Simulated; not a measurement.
# Phonons of W-Au-W stack of (100) layers, part 2 of 3

Question: is the lattice of W-Au-W stack of (100) layers stable, and if so, what are its coupling constant and resistivity?

DFT PBEsol, scalar-relativistic, plane waves, PAW.

So far: Starting point; Relaxing cell and atoms.

**3. Relaxing tightly for phonons**

Residual forces and stress shift phonon frequencies, so the cell is relaxed again, with tight thresholds and the mesh and smearing of this input.

Input file input.yaml:

```yaml
crystal:
  lattice:
    - [2.6031777998, 0.0, 0.0]
    - [0.0, 2.6031777998, 0.0]
    - [0.0, 0.0, 31.9599997232]
  atoms:
    - { symbol: W, position: [0.0, 0.0, 0.165110219] }
    - { symbol: Au, position: [0.5, 0.5, 0.2359199019] }
    - { symbol: W, position: [0.0, 0.0, 0.3067295848] }
  periodic: [true, true, false]
kpoints:
  mp_grid: { grid: [12, 12, 1] }
hamiltonian:
  xc: pbesol
scf:
  occupations: { method: methfessel_paxton, width: 0.2 }
output:
  forces: true
  stress: true
  eigenvalues: true
  write_density: true
  write_potential: true
  elf: true
  volumetric_format: npy
relax:
  adjacent_minimum: "off"
  f_tol: 0.001
  max_steps: 60
  cell: { stress_2d_tol: 0.002 }
```

The run is started by

```sh
> dft run input.yaml --threads 4 --pin off --max-ram 16384MiB --backend cpu --events-out ev --progress --plain --runs-dir out
```

Numbers of over 12 decimals in the logs are rounded to 6 here.

Log:

```text
[the first part of the log is left out]
  E_paw        = -26437.524217  (= ΣΔE_a)
  E_vpaw       = -616.890331  (= ΣTr[D̂ρ^β])
  E_aug_tail   = 0.001293  (compensation charges beyond the density's cutoff)
  E_ewald      = 82014.028690
  E_core_change = 0.753063  (= ΣΔE_core)
  E_smearing   = 0.009913  (= −TS)
  E_closure    = 0.000000  (closes the sum)
  Σ components = -33515.598520   (vs F -33515.598520, Δ=0.00e0)
--- Forces (eV/Å), atoms counted from 1 ---
  atom   1  W     -0.00000000     0.00000000     0.00006639
  atom   2  Au    -0.00000000    -0.00000000     0.00000000
  atom   3  W     -0.00000000     0.00000000    -0.00006639
  max |Σ_I F_I| component: 1.36e-20 eV/Å
--- 2D stress c σ (N/m, compression-positive) ---
        0.001106      -0.000000       0.000000
       -0.000000       0.001106       0.000000
        0.000000       0.000000       0.000000
  P = ½ c Tr σ = 0.0011 N/m
--- Band table (eV; the first three rows and the last of 28) ---
[...]
--- Relaxed structure (5 steps of the walk, 4 accepted, 1 SCFs on fresh bases) ---
[...]
cell:  # Å, volume = 215.3056 Å³
    - [2.595520, 0, 0.0]
    - [0, 2.595520, 0.0]
    - [0.0, 0.0, 31.9599997232]
  atoms:
    - { symbol: W, position: [0, 0, 0.164523] }
    - { symbol: Au, position: [0.5, 0.5, 0.235920] }
    - { symbol: W, position: [0, 0, 0.307317] }
```

Run time: 26 s. Hardware: 4 threads of Arm Neoverse V1, shared host; peak memory 0.58 GiB; 96 s of CPU time.

Relaxation path:

| step | energy less that of the first step (eV) | largest force component (eV/Å) | volume (Å³) |
| --- | --- | --- | --- |
| 1 | 0.0000 | 0.0749 | 216.58 |
| 2 | 0.0022 | 0.1675 | 215.02 |
| 3 | -0.0022 | 0.0167 | 214.81 |
| 4 | -0.0024 | 0.0072 | 215.36 |
| 5 | -0.0024 | 0.0001 | 215.31 |
| 6 | -0.0023 | 0.0001 | 215.31 |

The log counts 1 steps on a newly chosen plane-wave basis, not all of them marked here; energy and pressure can jump at such steps. Relaxation step 2 was tried and not accepted.

| cell as run | before | after | change |
| --- | --- | --- | --- |
| a (Å) | 2.603 | 2.596 | -0.3 % |
| b (Å) | 2.603 | 2.596 | -0.3 % |

The atoms that moved most (Å, along periodic axes as changes of fractional coordinates times the final cell, across vacuum about the mean position):

| atom | dx | dy | dz | length |
| --- | --- | --- | --- | --- |
| W1 | 0.000 | 0.000 | -0.019 | 0.019 |
| W3 | 0.000 | 0.000 | 0.019 | 0.019 |

Final coordinates:

```xyz
3
Lattice="2.5955 0.0000 0.0000 0.0000 2.5955 0.0000 0.0000 0.0000 31.9600" Properties=species:S:1:pos:R:3
W     0.0000    0.0000    5.2582
Au    1.2978    1.2978    7.5400
W     0.0000    0.0000    9.8218
```

ELF in the ca plane at fractional y = 0.000, with atoms of W within 0.2 Å of it. It is the smooth field of the valence electrons, not physical close to the nuclei.

Ten even steps from '0' (0.00) to '9' (0.68), each cell a mean:
```
00000000111269579322222238859721210000000000
00000001122248996333333336998422211000000000
00000001245445664443333444665445421000000000
00000001356765555543333455555676531000000000
00000001245555554443333444555555431000000000
00000001233337985333333334897433321000000000
00000000122269898333223337979622210000000000
00000000111278259322222239518721110000000000
```
Columns run along c (16.0 Å, from fractional 0.00 to 0.50 of the cell), rows up along a (2.6 Å). Atoms in or near the plane, at fractional coordinates: W at (0.16, 0.00), W at (0.31, 0.00).

Valence density in the ca plane at fractional y = 0.000, with atoms of W within 0.2 Å of it. It is the smooth field of the valence electrons, not physical close to the nuclei.

Values in e/Å³, 5 rows by 16 columns, each cell a mean:
```
0.0 0.0 0.0 0.0 1.4 4.4 0.6 0.2 0.3 3.3 2.8 0.1 0.0 0.0 0.0 0.0
0.0 0.0 0.0 0.0 0.4 1.4 0.3 0.3 0.3 1.1 0.8 0.1 0.0 0.0 0.0 0.0
0.0 0.0 0.0 0.0 0.3 0.6 0.3 0.4 0.3 0.5 0.4 0.1 0.0 0.0 0.0 0.0
0.0 0.0 0.0 0.0 0.7 2.5 0.4 0.3 0.3 1.9 1.5 0.1 0.0 0.0 0.0 0.0
0.0 0.0 0.0 0.0 1.8 4.7 0.7 0.2 0.3 3.7 3.2 0.1 0.0 0.0 0.0 0.0
```
Columns run along c (16.0 Å, from fractional 0.00 to 0.50 of the cell), rows up along a (2.6 Å). Atoms in or near the plane, at fractional coordinates: W at (0.16, 0.00), W at (0.31, 0.00).

Electrostatic potential energy in the ca plane at fractional y = 0.000, with atoms of W within 0.2 Å of it. With pseudopotentials it is smooth inside the atoms' cores, unlike the true potential.

Ten even steps from '0' (-70 eV) to '9' (0 eV), each cell a mean:
```
99999999999851002789999873001489999999999999
99999999999863125899999985213689999999999999
99999999999987667899889987657899999999999999
99999999999998888999889998888999999999999999
99999999999987778999889998777899999999999999
99999999999975336899999986434789999999999999
99999999999851003789999974001589999999999999
99999999999840002689999872000479999999999999
```
Columns run along c (16.0 Å, from fractional 0.00 to 0.50 of the cell; values clipped at the 3rd and 97th percentile), rows up along a (2.6 Å). Atoms in or near the plane, at fractional coordinates: W at (0.16, 0.00), W at (0.31, 0.00).

The relaxation ends with a largest force component of 6.6e-5 eV/Å.

**4. Phonons: q 2×2×1, k 6×6×1**

Before any scattering is computed, the phonons show whether the structure is a minimum.

Input file input.yaml:

```yaml
crystal:
  lattice:
    - [2.5955196215, 0.0, 0.0]
    - [0.0, 2.5955196215, 0.0]
    - [0.0, 0.0, 31.9599997232]
  atoms:
    - { symbol: W, position: [0.0, 0.0, 0.1645229313] }
    - { symbol: Au, position: [0.5, 0.5, 0.2359199019] }
    - { symbol: W, position: [0.0, 0.0, 0.3073168725] }
  periodic: [true, true, false]
kpoints:
  mp_grid: { grid: [6, 6, 1] }
hamiltonian:
  xc: pbesol
scf:
  occupations: { method: methfessel_paxton, width: 0.2 }
output:
  eigenvalues: true
phonons:
  method: dfpt
  qmesh: [2, 2, 1]
  temperatures: { t_max: 1000, t_step: 50 }
  qpath:
    path: [[0.0, 0.0, 0.0], [0.0, 0.5, 0.0], [0.5, 0.5, 0.0], [0.0, 0.0, 0.0]]
    npoints: 10
```

Log:

```text
Warning: crystal.symmetry: narrowed to the stabiliser of the run's FFT grids — unitary ops 16 → 8. A phonons.method: dfpt run fills in the rows of the dynamical matrix that it does not solve by its symmetry operations, which is exact only for operations that map its FFT grids onto themselves: filled in by any other, the frequencies could depend on the order in which like atoms are typed, or, by more than the grids' own error, on where the crystal sits among the grids' points. Excluded: 8 operations. The run can therefore solve more perturbations, solve them on more k-points, or both, and cost more. [rest of the remark cut]
[...]
Crystal: 3 atoms, lattice volume = 215.306 Å³
Basis set: ecut = 420 eV, 4239 PW (Γ), exchange–correlation on 36×36×432 points (8 copies of the dense FFT grid, shifted against one another)
Bands: 29, of which v1, the nominal top of the filled ones, is band 24 counted from 1 (23 counted from 0)
Symmetry: 16 space group operations
k-points: 10 of 36 (irreducible under 8 space group operations)
[...]
SCF iter   1: F=—  HF=-33515.946875 eV  |F-HF|=—  |Δ(HF+E_count)|=         —  Δρ=4.48e-3  dr2=1.82e-1  ethr=1.77e-3  ⟨swp⟩=12.3  Hψ=2117  notcnv=0
[...]
SCF iter  11: F=-33515.930140 eV  HF=-33515.930140 eV  |F-HF|=0.00e0  |Δ(HF+E_count)|=  2.62e-10  S|Δr|=    0.00e0  Δρ=1.74e-8  dr2=4.59e-13  ethr=1.00e-12  ⟨swp⟩=19.1  Hψ=2408  notcnv=0
SCF 1 converged in 11 iterations: F = -33515.930140 eV  dr2 = 4.59e-13
[...]
phonons: the bands overlap, so this run is a metal and interpolates without the dipole-dipole term. If the crystal is really an insulator or semiconductor, its LO-TO splitting is missing
NSCF: frozen V_eff on 10 k-points
WARN: eigensolver did not converge (k=1): 1 band(s) unlocked after 2 eigensolves, warm-restarted (20 sweeps on the last) at ethr=2.21e-12 eV (storage-precision floor; scheduled 1.00e-12 eV) (lowest unlocked band 28, counted from 0; max residual 4.71e-4 eV among the unlocked bands, 4.71e-4 eV over every band; other slots of this pass that fall short are told together in one closing line; warning suppressed until the next SCF loop or pass starts)
WARN: eigensolver did not converge in 5 slots of this pass, the one above among them; of largest residual over every band (k=9): 1 band(s) unlocked (lowest unlocked band 28, counted from 0; max residual 5.06e-2 eV among the unlocked bands, 5.06e-2 eV over every band); of lowest unlocked band (k=1): band 28
[...]
DFPT response loops at q = (0, 0, 0) (fractional): preconditioner auto → none (partly filled bands, converged f_vac=0.718); β = 0.50; Broyden in place of MSR1
[...]
SCF converged after 11 iterations
Stability not checked: this state was not tested for a lower state beside it, because cold or Methfessel-Paxton smearing, or corrected tetrahedra, fill the levels in a way that the test cannot read (fill_not_monotonic; see scf.lower_state_search)
Free energy (F): -33515.930140 eV
[...]
Internal energy: -33515.917300 eV  (E = F + TS)
E sigma→0 (E₀):  -33515.926930 eV
Entropy (-TS):   -0.012840 eV (-4.280 meV/atom)
Fermi energy:    -5.553799 eV
[...]
--- Band table (eV; the first three rows and the last of 10) ---
  k-point 0: bands = [... 20 lower, -9.2875, -8.0285, -7.6961, -6.3110, -5.4759, -2.7985, -2.7985, -2.2949, ... 1 higher]
  k-point 1: bands = [... 20 lower, -8.6053, -8.1454, -6.8393, -6.3779, -6.2461, -3.2039, -2.5513, -2.2296, ... 1 higher]
  k-point 2: bands = [... 20 lower, -8.3812, -6.9574, -6.2296, -4.9193, -4.6654, -3.3660, -3.1939, -2.9362, ... 1 higher]
  k-point 9: bands = [... 20 lower, -6.4683, -5.9061, -5.9061, -4.2130, -3.3099, -0.7992, -0.7992, 2.1461, ... 1 higher]
--- Phonons (Γ-DFPT): 6 representative perturbations + reference (Σ response iterations 28) ---
  ASR residual: 5.405e-5 → 0.000e0 eV/Å²; symmetrization residual: 8.758e-5 eV/Å²
  The last average, over the group as it would stand without the narrowing to the FFT grids, took up to 1.678e-5 eV/Å² of the zone centre's force constants
  ASR residual per site (eV/Å²): 4.27e-5 5.40e-5 4.81e-5
  Γ frequencies (cm⁻¹): 0.00 0.00 0.00 52.43 52.43 79.30 79.30 97.95 136.45
--- Phonons (arbitrary-q DFPT): 3 irreducible q on the 2×2×1 mesh ---
  q = [0.0000, 0.0000, 0.0000] (star 1, of the zone-centre solve; hermiticity 1.99e-5, symmetrization 2.95e-12, taken by the last average 1.91e-6): -0.00 -0.00 -0.00 52.43 52.43 79.30 79.30 97.95 136.45
  q = [0.0000, -0.5000, 0.0000] (star 2, 9 solved perturbations on 16 of 36 k-point pairs; hermiticity 2.46e-6, symmetrization 9.54e-10, taken by the last average 3.94e-7): 15.12 21.53 43.07 77.75 132.95 141.63 166.10 175.69 243.05
  q = [-0.5000, -0.5000, 0.0000] (star 1, 6 solved perturbations in 78 linear systems a pass and spin channel, the states on 16 of 36 k-point pairs; hermiticity 1.12e-6, symmetrization 3.18e-10, taken by the last average 4.55e-7): 54.91 153.30 153.30 165.49 165.49 166.91 181.39 225.72 225.72
  sum rule: each row above includes the acoustic sum rule's correction from the zone centre's row sums; it moved no ω² by more than (0.27 cm⁻¹)²
  mesh force constants: q→R imaginary residual 3.43e-18; ASR residual 5.405e-5 → 0.000e0 eV/Å²; symmetrization residual 7.105e-15 eV/Å²
  interpolated dispersion: 31 rows × 9 modes
  density of states and harmonic sums: on the 24×24×1 q-mesh, interpolated from the force constants of a 2×2×1 supercell (no non-analytic term)
  largest difference from the sums on the solved wave vectors: F 1.89e-2 eV, S 8.68e-5 and C_V 5.88e-5 eV/K
  zero-point energy: 0.068544 eV/cell   skipped modes (ω ≤ 0): 12, of them read as no rigid motion or as one in doubt: 9 (6.250e-2 modes/cell left out, lowest -14.23 cm⁻¹)   left out of the sums: 7.52e-3 of the cell's modes: C_V's classical limit lies that fraction below 3 k_B per atom; for a crystal, a wire or a layer, F and S can be off by more, and a phonons.interpolated_qmesh denser along its periods is the remedy for the sampling
```

Run time: 79 s. Hardware: 4 threads; peak memory 0.83 GiB; 4.9 min of CPU time.

The column dr2 measures how far the density is from self-consistency, as an energy; F and HF (Harris–Foulkes) agree once it is small.

This step gave:

- zero point energy: 0.06854 eV/cell
- share of imaginary modes in the plain interpolation between solved wavevectors: 0.0081
- highest frequency, solved or plainly interpolated: 243.1 cm⁻¹

Solved on the 2×2×1 mesh alone; all other wavevectors are interpolated. The phonon branches at the labelled points (cm⁻¹):

| point | branch 1 | branch 2 | branch 3 | branch 4 | branch 5 | branch 6 | branch 7 | branch 8 | branch 9 |
| --- | --- | --- | --- | --- | --- | --- | --- | --- | --- |
| Γ | 0 | 0 | 0 | 52 | 52 | 79 | 79 | 98 | 136 |
| halfway | -14 | 40 | 62 | 66 | 119 | 122 | 122 | 138 | 179 |
| X | 15 | 22 | 43 | 78 | 133 | 142 | 166 | 176 | 243 |
| halfway | 67 | 109 | 118 | 155 | 159 | 159 | 164 | 171 | 235 |
| M | 55 | 153 | 153 | 166 | 166 | 167 | 181 | 226 | 226 |
| halfway | 69 | 115 | 115 | 123 | 126 | 137 | 143 | 171 | 172 |
| Γ | 0 | 0 | 0 | 52 | 52 | 79 | 79 | 98 | 136 |

The phonon branches as a text plot (rows in cm⁻¹):

```
    238 |              ***********
    227 |            **           ***********
    216 |           *                 *      ***
    206 |         **                **          **
    195 |                                         **
    184 |       **                **   ******
    173 |            ******************      ***    ***
    163 |           ******************************
    152 |      *  ***         ****  ****************   **
    141 |**     **** ************   ***         *********     ***
    131 |  *****  **********      **              *****  *****
    120 |       **               ***                *******
    109 |  *****              *  *                     *******
     98 |****  *               **                      **  ******
     88 | *  **                **                        **   **
     77 |******     ***********                          *****  *
     66 |      *****          ******            *********
     55 |****  *    *     ****      ************         ********
     45 |    *****   *****  **
     34 | *       ***     **                               *****
     23 |  **        *******                                  **
     13 | *            ***
      2 |*           **                                         *
     -9 | ***********
         Γ               X               M                      Γ
```

Lowest modes at the softest wavevector of the mesh. The modes at q = (0.000, 0.500, 0.000) (shares of kinetic energy by element, %):

| mode | frequency (cm⁻¹) | W % | Au % |
| --- | --- | --- | --- |
| 1 | 15.1 | 100 | 0 |
| 2 | 21.5 | 100 | 0 |
| 3 | 43.1 | 0 | 100 |
| 4 | 77.7 | 4 | 96 |
| 5 | 133.0 | 100 | 0 |
| 6 | 141.6 | 99 | 1 |

Displacements in mode 1 (15.1 cm⁻¹), the largest set to 1, in the home cell:
```
W1  1.00 0.00 0.00
Au2 0.00 0.00 0.00
W3  1.00 0.00 0.00
```

Displacements in mode 3 (43.1 cm⁻¹), the largest set to 1, in the home cell:
```
W1  0.00 0.00 0.00
Au2 1.00 0.00 0.00
W3  0.00 0.00 0.00
```

The modes has structure finer than the step of the table below, so its rows give means over 10 cm⁻¹, whole bins alone (the curve runs from -24.2 to 260 cm⁻¹). Peaks (cm⁻¹: height): Au 68.7: 0.0542, 107.9: 0.0137, 134.7: 0.0319, 147.2: 0.0133, 195.4: 0.0141, 211.5: 0.0215, 225.8: 0.0292; W 54.4: 0.0368, 70.5: 0.0430, 106.2: 0.0379, 134.7: 0.0926, 143.7: 0.0937, 154.4: 0.0891, 163.3: 0.0799.

Phonopy on the run's constants, 21x21x1 mesh, Gaussian sigma 2.0 cm⁻¹. Modes against wavenumber; means over each step; values in 1/cm⁻¹/cell:

| wavenumber (cm⁻¹) | Au | W |
| --- | --- | --- |
| -10 | 0.00162 | 0.00381 |
| 0 | 5.4e-4 | 0.00110 |
| 10 | 4.2e-4 | 0.00189 |
| 20 | 0.00243 | 0.00985 |
| 30 | 0.00321 | 0.0149 |
| 40 | 0.00278 | 0.0117 |
| 50 | 0.00906 | 0.0299 |
| 60 | 0.0261 | 0.0175 |
| 70 | 0.0450 | 0.0315 |
| 80 | 0.0262 | 0.0180 |
| 90 | 0.00733 | 0.0238 |
| 100 | 0.00606 | 0.0255 |
| 110 | 0.0111 | 0.0306 |
| 120 | 0.00448 | 0.0364 |
| 130 | 0.0166 | 0.0623 |
| 140 | 0.0141 | 0.0778 |
| 150 | 0.00968 | 0.0762 |
| 160 | 0.00833 | 0.0744 |
| 170 | 0.00974 | 0.0426 |
| 180 | 0.00845 | 0.00824 |
| 190 | 0.00965 | 2.9e-4 |
| 200 | 0.0105 | 1.4e-4 |
| 210 | 0.0149 | 1.9e-4 |
| 220 | 0.0171 | 1.4e-4 |
| 230 | 0.0213 | 1.8e-4 |
| 240 | 0.0127 | 1.3e-4 |
| 250 | 3.8e-4 | 3.4e-6 |

No LO-TO term; unit eigenvectors of the mass-weighted matrix. Modes at Γ, with each element's share of the kinetic energy:

| mode | frequency (cm⁻¹) | symmetry | W % | Au % |
| --- | --- | --- | --- | --- |
| 1 | 0.0 | unnamed | 65 | 35 |
| 2 | 0.0 | unnamed | 65 | 35 |
| 3 | 0.0 | unnamed | 65 | 35 |
| 4 | 52.4 | Eg | 100 | 0 |
| 5 | 52.4 | Eg | 100 | 0 |
| 6 | 79.3 | Eu | 35 | 65 |
| 7 | 79.3 | Eu | 35 | 65 |
| 8 | 98.0 | A1g | 100 | 0 |
| 9 | 136.4 | A2u | 35 | 65 |

Displacements in mode 5 (52.4 cm⁻¹), the largest set to 1:
```
W1   1.00  0.00  0.00
Au2  0.00  0.00  0.00
W3  -1.00  0.00  0.00
```

Displacements in mode 7 (79.3 cm⁻¹), the largest set to 1:
```
W1  -0.54  0.02  0.00
Au2  1.00 -0.03  0.00
W3  -0.54  0.02  0.00
```

Among the solved wavevectors the lowest mode, translations apart, is 15.1 cm⁻¹, so these are real on this k mesh.

[end of part 2 of 3]

[Logs are printed without paths, hosts, clocks, repeated set-up lines and the standing remarks that a program may print on its own settings, such as how far it seeks lower states.]

[Hosts, paths, dates, database ids (printed as entryN), source tags and the programs' standing remarks are cut or masked in the printed files.]
